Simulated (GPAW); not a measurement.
# Calculated records

**STM contrast on 1T-SbSeI monolayer**

The cell holds 3 atoms: 1 I, 1 Sb and 1 Se. Cell: a = 4.167 Å, b = 4.167 Å, c = 19.575 Å, α = 90.0°, β = 90.0°, γ = 120.0°. Vacuum lies along c.

```xyz
3
Lattice="4.1669 0.0000 0.0000 -2.0835 3.6086 0.0000 0.0000 0.0000 19.5752" Properties=species:S:1:pos:R:3
I     2.0835    1.2029    8.0000
Sb    0.0000    0.0000   10.1073
Se    0.0000    2.4058   11.5752
```

```yaml
method: GPAW, PAW setups; slab in vacuum (and 1 further level or step)
program: GPAW 26.7.0
settings_of_one_run: mode pw, cutoff 400 eV, PBE, k mesh (9, 9), fermi-dirac smearing, smearing width 0.05 eV, nbands 160, dipole on, probe 5.8 Å, height 3.5 Å, vac 8 Å, STM (-1, 1) V
cost: 2 runs, 7 min in all on 1 thread of Intel Xeon Platinum 8375C at 2.90GHz (Ice Lake), shared host (the runs of this entry)
notes: The levels nearest the Fermi level on the mesh lie 1.27 eV apart, so the slab is gapped there: the smearing puts the Fermi level inside the gap, and from either face the ionisation energy is the work function plus 0.68 eV. Both are Kohn-Sham levels on the mesh, and semilocal gaps are too small, so the affinity tends to come out too large and the ionisation energy too small. The images are of Tersoff-Hamann type: an s-wave tip, no tip-sample forces, heights closer than in a microscope. The layer’s cell and atoms come from the relaxation; spin-orbit coupling and temperature are left out.
work_function_upper_and_lower_face_fermi_level_placed_in_the_gap_by_the_smearing: 5.014 and 4.975 eV
ionisation_energy_from_the_upper_face_highest_filled_level_on_the_mesh: 5.70 eV
electron_affinity_from_the_upper_face_lowest_empty_kohn_sham_level_on_the_mesh: 4.42 eV
dipole_along_the_normal: -0.00300 e Å
corrugation_at_minus_1_v: 0.476 Å
corrugation_at_1_v: 0.125 Å as printed, 0.091 Å or less without short-wave noise
```

At 1 V GPAW's map carries short-wave noise, which can't be real at this height: without waves under 1.5 Å it spans 0.091 Å against 0.12 Å printed. The reading below uses the filtered value, which may still be too high. The corrugation at constant current is largest at -1 V, where the tip height varies by 0.48 Å over the cell. Negative sample bias images filled states, positive bias empty ones.

[Logs are printed without paths, hosts, clocks, repeated set-up lines and the standing remarks that a program may print on its own settings, such as how far it seeks lower states.]

[Hosts, paths, dates, database ids (printed as entryN), source tags and the programs' standing remarks are cut or masked in the printed files.]
